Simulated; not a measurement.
Rows from a G0W0 calculation on PtS2/PtS2 (1T bilayer) (G0W0 on PBE, plane waves, PAW; PAW set soft_1; 6×6×1 mesh, 617 empty bands, screening to 75 eV, PAW set soft_1 files), in eV. Spin-orbit coupling is left out.

```csv
row,k,band,start,Σx,Σc at the solution,Vxc
A,"(0.000, 0.167, 0.000)",c1,-4.326,-16.398,-2.818,-19.741
B,"(0.000, 0.167, 0.000)",v1,-5.802,-20.736,1.887,-18.683
C,"(0.167, 0.167, 0.000)",v1,-6.172,-21.297,2.184,-18.914
D,"(0.167, 0.167, 0.000)",c1,-4.456,-15.955,-2.972,-19.466
E,"(0.000, 0.167, 0.000)",c2,-4.112,-16.381,-2.910,-19.834
F,"(0.167, 0.167, 0.000)",c2,-4.301,-16.480,-3.036,-20.082
```

**Question.** Give the quasiparticle energies and the shift of each level.

The quasiparticle equation reads E = start + Σx + Σc(E) − Vxc.

| row | E (eV) | shift (eV) |
| --- | --- | --- |
| A | -3.802 | +0.525 |
| B | -5.968 | −0.166 |
| C | -6.371 | −0.199 |
| D | -3.917 | +0.539 |
| E | -3.570 | +0.542 |
| F | -3.736 | +0.566 |

The gap over the computed points goes from 1.32 eV to 2.05 eV.

Limits: not at the basis limit; coarse mesh for a sheet; no spin polarisation; d states lean on the start; no spin-orbit coupling.

Measured cost: 10 min on 4 threads of Arm Neoverse V2, shared host (G0W0, PBE, PtS2, 6 atoms, k-mesh 6×6×1, cutoff 420 eV, 617 empty bands, screening cutoff 75 eV, contour deformation).

[Paths, hosts, dates, memory and timing lines, banners, echoed tables and standing remarks are left out of the program output.]

[Logs are printed without paths, hosts, clocks, repeated set-up lines and the standing remarks that a program may print on its own settings, such as how far it seeks lower states.]

[Runs of the session that timed out or met a known fault of the program may be left out.]

[Cells called generated may have been cut or substituted from an entry of the Crystallography Open Database or the Materials Project.]

[Hosts, paths, dates, database ids (printed as entryN), source tags and the programs' standing remarks are cut or masked in the printed files.]
